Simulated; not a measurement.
Computed results, one entry a study.

### Graphene/h-AlN heterobilayer (68 atoms): support functions against a reference

The cell holds 68 atoms: 42 C, 13 Al and 13 N. Cell: a = 11.279 Å, b = 11.279 Å, c = 19.440 Å, α = 90.0°, β = 90.0°, γ = 120.0°. It derives from C and AlN. 21 cells of graphene (a = 2.46 A, strained +0.05 %) and 13 cells of h-AlN (a = 3.13 A, -0.05 %) on one hexagonal cell, twist 57.00 deg; facing atoms 3.44 A apart; 16 A of vacuum; displaced by a Gaussian of 0.01 A. Regions: layer 1, 42 atoms (42 C); layer 2, 26 atoms (13 Al and 13 N). Vacuum lies along c.

| Item | Value |
| --- | --- |
| method | Kohn-Sham DFT, PBE+D4, PAW (set soft_2), plane waves (and 4 further levels or steps) |
| program | unnamed code |
| settings of one run | cutoff 420 eV, 3×3×1 k-mesh, Gaussian occupations, smearing width 0.05 eV, threads 4, repeats 1×1×1, PAW set soft 2 |
| cost | 11 runs, 32 min in all on 4 threads of Arm Neoverse V1, shared host (the runs of this entry) |
| notes | The program’s warnings: slots ram shed and xc potential rough in thin density. The geometry was built by rule, was displaced at random and isn’t relaxed at this level: its force components are 0.48 eV/Å r.m.s. Beside vacuum, support functions can miss their usual error bounds without a warning. |
| free energy per atom | -331.6320 eV/atom |
| r.m.s. force component | 0.4807 eV/Å |
| wall time of the 11 DFT runs | 32 min |

Against plane waves at 420 eV, the forces differ by 0.41 meV/Å (0.085 %) with support functions medium, and by 0.26 meV/Å in the closest run (support functions high). Differences between support functions and plane waves include what basis error the plane-wave run still has.

[Hosts, paths, dates, database ids (printed as entryN), source tags and the programs' standing remarks are cut or masked in the printed files.]
